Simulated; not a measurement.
## 2H-NbSTe under TaSi2As4, AA': dipole of the cell against applied field, fitted and tested on a withheld row

System: 2H-NbSTe under TaSi2As4, AA', 1 Te, 1 Nb, 1 S, 4 As, 2 Si and 1 Ta in the cell. Cell as run: a = 3.585, b = 3.585, c = 34.716 Å, angles 90.0, 90.0, 120.0°, 10 atoms. From the study “Stack of 2H-NbSTe under TaSi2As4, upper layer turned by 180° in a perpendicular field”.

Method: plane-wave DFT, PBE-D3(BJ), built-in PAW; response to a field along the normal, atoms held. The program's warnings: xc potential rough in thin density. There is no gap over 0.03 eV, with or without the field. For an open d or f shell that can be the fault of a semilocal functional without a Hubbard term. Spin-orbit coupling is left out, which matters for the bands of elements this heavy. The outer anions sit over the metal atoms, one of several polytypes of such layers and not the lowest for every compound.

The table, with one value held back:

```
applied field (V/Å)  dipole of the cell (e·Å)
              -0.25                   -0.2871
              -0.03                   -0.0289
                  0                    0.0063
               0.03                    0.0416
               0.15                         ?
               0.25                    0.2999
```

What dipole of the cell should the row at applied field = 0.15 V/Å hold? Fit a suitable law to the other rows.

**Law.** In a weak field the induced dipole is proportional to the field, so the points should lie on a straight line whose intercept is the permanent dipole. In symbols, p = c0 + c1 F, with dipole of the cell in e·Å.

**Fit.** Least squares on 5 rows: the means are 0 for F and 0.00636 for the value; the sums about the means are Sxx = 0.1268 and Sxy = 0.148865. So c1 = Sxy/Sxx = 1.17401 and c0 = 0.00636 − c1 × 0 = 0.00636.

```
applied field (V/Å)  computed       fit  computed − fit
              -0.25   -0.2871  -0.28714         0.00004
              -0.03   -0.0289  -0.02886        -0.00004
                  0    0.0063   0.00636        -0.00006
               0.03    0.0416   0.04158         0.00002
               0.25    0.2999   0.29986         0.00004
```

The slope, 1.17 e Å²/V, is the response of the cell; times 14.40 eV Å it is a polarisability volume α of 16.9 Å³. Over the cell's area of 11.13 Å², 4πα/A = 19.1 Å, which in a slab model is d (1 − 1/ε).

**Prediction.** At applied field = 0.15 V/Å the law predicts 0.18246 e·Å. The computed value is 0.1824 e·Å, within one unit of its last digit of the prediction. The row lies between fitted rows, so this is an interpolation. The miss is of the size of the rounding of the printed values.

Wall times in the study that this comes from, which may hold more runs than are used here (PBE-D3(BJ), spin-polarised, TaNbSi2TeAs4S, 10 atoms, k-mesh 18×18×1, cutoff 420 eV), all on 4 threads of Intel Xeon Platinum 8488C (Sapphire Rapids), shared host:

| run | runs | wall time |
| --- | --- | --- |
| SCF, bands and DOS | 2 | 1.9 min each |
| SCF and bands | 4 | 86 to 88 s each |

[Logs are printed without paths, hosts, clocks, repeated set-up lines and the standing remarks that a program may print on its own settings, such as how far it seeks lower states.]

[Hosts, paths, dates, database ids (printed as entryN), source tags and the programs' standing remarks are cut or masked in the printed files.]

[Maps of the electrostatic potential energy from the program leave out the sawtooth potential of an applied field or a dipole correction, so their vacuum need not be flat; planar profiles and work functions include it.]
